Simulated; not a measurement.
# What other settings do to the phonons of CsBaSi (built on the sites of a database entry of BaLiSi)

Aim: a phonon run on CsBaSi (built on the sites of a database entry of BaLiSi) at the usual settings, then tests of other inputs against it.

Main program and level: unnamed code; DFT PBEsol, scalar-relativistic, plane waves, PAW.

Report form: the programs' logs are mostly left out.

The structure was built from a prototype and need not be the compound's stable phase.

## 1. The structure

It takes space group P-6m2 (No. 187, hexagonal). The conventional cell has a = 5.815 Å, b = 5.815 Å, c = 3.600 Å, α = 90.00°, β = 90.00°, γ = 120.00°. Nearest to Ba lie 2 Ba at 3.60 Å and 6 Si at 3.81 Å and 6 Cs at 3.81 Å. Nearest to Cs lie 3 Si at 3.36 Å and 2 Cs at 3.60 Å and 6 Ba at 3.81 Å. Nearest to Si lie 3 Cs at 3.36 Å and 2 Si at 3.60 Å and 6 Ba at 3.81 Å. Farther neighbours are not listed.

## 2. Modes at Γ

The cell comes from relaxations at this level that are not shown. The zone centre comes first: it holds the modes that light can see, as far as symmetry allows. No field response is asked, since the mesh shows no gap.

File input.yaml:

```yaml
crystal:
  lattice:
    - [5.8150227691, 0.0, 0.0]
    - [-2.9075113846, 5.0359574416, 0.0]
    - [0.0, 0.0, 3.5997333698]
  atoms:
    - { symbol: Ba, position: [0.6666666667, 0.3333333333, 0.0] }
    - { symbol: Cs, position: [0.0, 0.0, 0.5] }
    - { symbol: Si, position: [0.3333333333, 0.6666666667, 0.5] }
kpoints:
  mp_grid: { grid: [10, 10, 10] }
hamiltonian:
  xc: pbesol
scf:
  occupations: { method: methfessel_paxton, width: 0.15 }
output:
  eigenvalues: true
phonons:
  method: dfpt
```

Launch:

```console
dft run input.yaml --threads 8 --pin off --max-ram 14336MiB --backend cpu --events-out ev --progress --plain --runs-dir out
```

The job ended after 30 s (8 threads of Arm Neoverse V2, shared host; peak memory 1.7 GiB; 3.6 min of CPU time).

Numbers from this step:

| Item | Value |
| --- | --- |
| volume per atom | 35.14 Å³ |
| gap on the k-mesh | 0 eV |
| sum-rule residual before enforcement | 1.31e-5 eV/Å² |
| point group | -6m2 |
| highest optical mode at the zone centre (no LO-TO term) | 177.1 cm⁻¹ |
| lowest optical zone-centre mode | -77.58 cm⁻¹ |

Patterns of degenerate modes are one choice out of their space. The modes at Γ (shares of kinetic energy by element, %) (negative means imaginary):

```csv
mode,frequency (cm⁻¹),symmetry,Ba %,Cs %,Si %
1,-77.6,A2'',8,38,54
2,0.0,acoustic,46,45,9
3,0.0,acoustic,46,45,9
4,0.0,acoustic,46,45,9
5,55.2,A2'',46,17,36
6,79.0,E',54,40,6
7,79.0,E',54,40,6
8,177.1,E',0,16,84
9,177.1,E',0,16,84
```

Displacements in mode 1 (-77.6 cm⁻¹), the largest set to 1:
```
Ba1  0.00  0.00  0.17
Cs2  0.00  0.00 -0.39
Si3  0.00  0.00  1.00
```

Displacements in mode 6 (79.0 cm⁻¹), the largest set to 1:
```
Ba1  0.00  1.00  0.00
Cs2  0.00 -0.87  0.00
Si3  0.00 -0.76  0.00
```

Before it was imposed, the acoustic sum rule was missed by 1.3e-5 eV/Å². Small misses are needed for a sound result but don't prove that mesh and cutoff are converged. The lowest optical mode is imaginary, 77.6i cm⁻¹, so the energy falls along it.

## 3. Phonons on a q mesh

Stability and thermal properties need the whole zone. Linear response on a 2×2×2 q mesh gives force constants as far as a supercell of that size would.

input.yaml: that of step 2 with these lines changed.

```diff
@@ -19 +19,9 @@
   method: dfpt
+  qmesh: [2, 2, 2]
+  temperatures: { t_max: 1000, t_step: 50 }
+  qpath:
+    path:
+      - [[0.0, 0.0, 0.0], [0.5, 0.0, 0.0], [0.33333333, 0.33333333, 0.0], [0.0, 0.0, 0.0], [0.0, 0.0, 0.5], [0.5, 0.0, 0.5], [0.33333333, 0.33333333, 0.5], [0.0, 0.0, 0.5]]
+      - [[0.5, 0.0, 0.5], [0.5, 0.0, 0.0]]
+      - [[0.33333333, 0.33333333, 0.5], [0.33333333, 0.33333333, 0.0]]
+    npoints: 10
```

Run time: 1.8 min. Hardware: 8 threads; peak memory 1.3 GiB; 14 min of CPU time.

This step gave:

```yaml
sum_rule_residual_before_enforcement: 1.25e-5 eV/Å²
lowest_frequency_on_the_path: -187.9 cm⁻¹
highest_frequency_on_the_path_or_at_a_solved_wavevector: 186.3 cm⁻¹
lowest_mode_on_the_q_mesh_acoustic_modes_at_gamma_apart: -187.1 cm⁻¹
```

Frequencies (cm⁻¹) solved at each irreducible wavevector; negative means imaginary. Frequencies by wavevector, by row:

```csv
q in reciprocal lattice units,star,mode 1,mode 2,mode 3,mode 4,mode 5,mode 6,mode 7,mode 8,mode 9
0 0 0,1,-77.6,0,0,0,55.2,79,79,177.1,177.1
0 0 -0.5,1,-180.7,9.3,9.3,57.2,57.2,78.9,79.4,177.2,177.2
0 -0.5 0,3,-68.9,-23.2,22.3,36.2,50.9,68.2,82.2,176.3,185.9
0 -0.5 -0.5,3,-187.1,-4.4,42.8,51.5,58.6,82.9,85.3,175.4,177.6
```

Symmetry leaves 4 wavevectors to solve. The lowest mode among them, the acoustic zeros apart, lies at q = (0, -0.5, -0.5) and is imaginary, 187.1i cm⁻¹, so the energy falls along it.

## 4. Test: a typed displacement of 0.3 Å

The change under test: a typed displacement of 0.3 Å. A short step drowns in force noise and a long one picks up anharmonic terms. Against the base run the input also has finite displacements, to which this key belongs, in place of linear response, in the unit cell and a cap on SCF iterations.

input.yaml, the sections that differ from step 3:

```yaml
scf:
  occupations: { method: methfessel_paxton, width: 0.15 }
  max_iter: 80
phonons:
  method: fd
  supercell: [1, 1, 1]
  amplitude: 0.3
# crystal, kpoints, hamiltonian, output: as in step 3
```

Elapsed: 85 s, on 8 threads; peak memory 0.87 GiB.

Numbers from this step:

| Quantity | Value |
| --- | --- |
| sum-rule residual before enforcement | 3.52e-4 eV/Å² |

Patterns of degenerate modes are one choice out of their space. The modes at Γ (shares of kinetic energy by element, %) (negative means imaginary):

```csv
mode,frequency (cm⁻¹),symmetry,Ba %,Cs %,Si %
1,-77.6,A2'',8,38,54
2,0.0,acoustic,46,45,9
3,0.0,acoustic,46,45,9
4,0.0,acoustic,46,45,9
5,55.2,A2'',46,17,36
6,79.0,E',54,40,6
7,79.0,E',54,40,6
8,177.1,E',0,16,84
9,177.1,E',0,16,84
```

With finite displacements and a typed displacement of 0.3 Å in place of linear response, the modes at Γ move by less than 0.1 cm⁻¹. The program judged the typed step too long and went on with 0.009375 Å, as its log says.

## 5. Test: Gaussian smearing 0.3 eV

The change under test: Gaussian smearing 0.3 eV. Smearing changes how the states near the Fermi level or the gap screen a displacement.

input.yaml, the sections that differ from step 4:

```yaml
scf:
  occupations: { method: gaussian, width: 0.3 }
phonons:
  method: dfpt
  qmesh: [2, 2, 2]
  temperatures: { t_max: 1000, t_step: 50 }
  qpath:
    path:
      - [[0.0, 0.0, 0.0], [0.5, 0.0, 0.0], [0.33333333, 0.33333333, 0.0], [0.0, 0.0, 0.0], [0.0, 0.0, 0.5], [0.5, 0.0, 0.5], [0.33333333, 0.33333333, 0.5], [0.0, 0.0, 0.5]]
      - [[0.5, 0.0, 0.5], [0.5, 0.0, 0.0]]
      - [[0.33333333, 0.33333333, 0.5], [0.33333333, 0.33333333, 0.0]]
    npoints: 10
# crystal, kpoints, hamiltonian, output: as in step 4
```

Elapsed: 2 min, on 8 threads; peak memory 1.4 GiB.

This step gave:

```
sum-rule residual before enforcement                    : 1.42e-5 eV/Å²
lowest frequency on the path                            : -180.5 cm⁻¹
highest frequency on the path or at a solved wavevector : 189.8 cm⁻¹
highest optical mode at the zone centre (no LO-TO term) : 172.8 cm⁻¹
lowest optical zone-centre mode                         : -77.31 cm⁻¹
lowest mode on the q mesh (acoustic modes at Γ apart)   : -180.2 cm⁻¹
```

Frequencies (cm⁻¹) solved at each irreducible wavevector; negative means imaginary. Frequencies by wavevector, by row:

```csv
q in reciprocal lattice units,star,mode 1,mode 2,mode 3,mode 4,mode 5,mode 6,mode 7,mode 8,mode 9
0 0 0,1,-77.3,0,0,0,55.3,79.2,79.2,172.8,172.8
0 0 -0.5,1,-177.6,25,25,54.9,54.9,79.7,87.2,184.4,184.4
0 -0.5 0,3,-62.2,-19.1,19.2,37.4,47.2,69.3,79.1,172.5,181.3
0 -0.5 -0.5,3,-180.2,29,39.9,49.9,59.5,83,92.3,181.4,185.6
```

Patterns of degenerate modes are one choice out of their space. Modes at Γ, with each element's share of the kinetic energy (negative means imaginary):

```csv
mode,frequency (cm⁻¹),symmetry,Ba %,Cs %,Si %
1,-77.3,A2'',7,38,55
2,0.0,acoustic,46,45,9
3,0.0,acoustic,46,45,9
4,0.0,acoustic,46,45,9
5,55.3,A2'',47,18,36
6,79.2,E',54,39,7
7,79.2,E',54,39,7
8,172.8,E',0,16,84
9,172.8,E',0,16,84
```

With Gaussian smearing 0.3 eV the modes on the same q mesh, paired by rank, move by up to 33.4 cm⁻¹.

## 6. What came out

| Quantity | Value |
| --- | --- |
| highest optical mode at the zone centre (no LO-TO term), base | 177 cm⁻¹ |
| lowest optical zone-centre mode, base | -77.6 cm⁻¹ |
| highest optical mode at the zone centre (no LO-TO term), a typed displacement of 0.3 Å | 177 cm⁻¹ |
| lowest optical zone-centre mode, a typed displacement of 0.3 Å | -77.6 cm⁻¹ |
| highest optical mode at the zone centre (no LO-TO term), Gaussian smearing 0.3 eV | 173 cm⁻¹ |
| lowest optical zone-centre mode, Gaussian smearing 0.3 eV | -77.3 cm⁻¹ |

What this shows: Of the tests that ran, the largest move (33.4 cm⁻¹) comes with Gaussian smearing 0.3 eV. With finite displacements and a typed displacement of 0.3 Å in place of linear response, the modes at Γ move by less than 0.1 cm⁻¹. The program judged the typed step too long and went on with 0.009375 Å, as its log says. With Gaussian smearing 0.3 eV the modes on the same q mesh, paired by rank, move by up to 33.4 cm⁻¹. The base run itself has imaginary modes: it ran to its end, but the structure is not a minimum. The q mesh stands for a supercell only 7.2 Å across, so branches between the solved wavevectors are rough. With no gap, or one that is small against the smearing, the frequencies hang on the k mesh and the smearing, most of all near Kohn anomalies. The phonon runs are without spin polarisation, although the cell has an odd electron count. Spin-orbit coupling is left out, which can matter for the heavy elements here. The starting cell was built on a prototype and not taken from a measurement, so the phase need not exist. These are harmonic frequencies at zero temperature: anharmonic shifts, linewidths and thermal expansion are left out.

[Logs are printed without paths, hosts, clocks, repeated set-up lines and the standing remarks that a program may print on its own settings, such as how far it seeks lower states.]

[Hosts, paths, dates, database ids (printed as entryN), source tags and the programs' standing remarks are cut or masked in the printed files.]
